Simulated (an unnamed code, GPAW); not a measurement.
Computed results, one entry a study.

```json
{"subject": "A Ru chain with CO on top of one atom: transmission at several levels", "lattice_ang": [[9.0, 0.0, 0.0], [0.0, 9.0, 0.0], [0.0, 0.0, 33.75]], "atoms": [["Ru", 0.5, 0.5, 0.0333], ["Ru", 0.5, 0.5, 0.1], ["Ru", 0.5, 0.5, 0.1667], ["Ru", 0.5, 0.5, 0.2333], ["Ru", 0.5, 0.5, 0.3], ["Ru", 0.5, 0.5, 0.3667], ["Ru", 0.5, 0.5, 0.4333], ["Ru", 0.5, 0.5, 0.5], ["C", 0.6815, 0.5, 0.5], ["O", 0.8104, 0.5, 0.5], ["Ru", 0.5, 0.5, 0.5667], ["Ru", 0.5, 0.5, 0.6333], ["Ru", 0.5, 0.5, 0.7], ["Ru", 0.5, 0.5, 0.7667], ["Ru", 0.5, 0.5, 0.8333], ["Ru", 0.5, 0.5, 0.9], ["Ru", 0.5, 0.5, 0.9667]], "method": "GPAW LCAO, PAW setups; Landauer transmission from Green's functions with principal layers (ASE), zero bias (and 1 further level or step)", "program": "GPAW 26.7.0", "settings_of_one_run": "DZP basis, PBE, grid spacing 0.18 Å, smearing width 0.1 eV, energies (-2, 2, 0.05) eV, broadening 0.0001 eV, 1×1×3 SCF mesh, 10 k-points along the leads, period 11.25 Å, temperature 300 K, bias (0.1, 0.2, 0.5, 1, 1.5, 2) V", "cost": "7 runs, 27 min in all on 2 threads of Arm Neoverse V1, shared host (the runs of this entry)", "notes": "This run has no spin polarisation, although Ru can carry a moment. The geometry was built from estimated bond lengths and not relaxed, so the numbers describe this model structure. The run had no spin polarisation, so a magnetic state, which chains and small molecules with open shells often have, wasn’t tested. The currents use the zero-bias T(E) throughout, which holds only while the bias is small against the distance to the nearest feature.", "results": {"conductance": "3.97 G₀", "transmission_at_the_fermi_level_mean_of_the_spins": "3.98"}}
```

[Logs are printed without paths, hosts, clocks, repeated set-up lines and the standing remarks that a program may print on its own settings, such as how far it seeks lower states.]

[Hosts, paths, dates, database ids (printed as entryN), source tags and the programs' standing remarks are cut or masked in the printed files.]
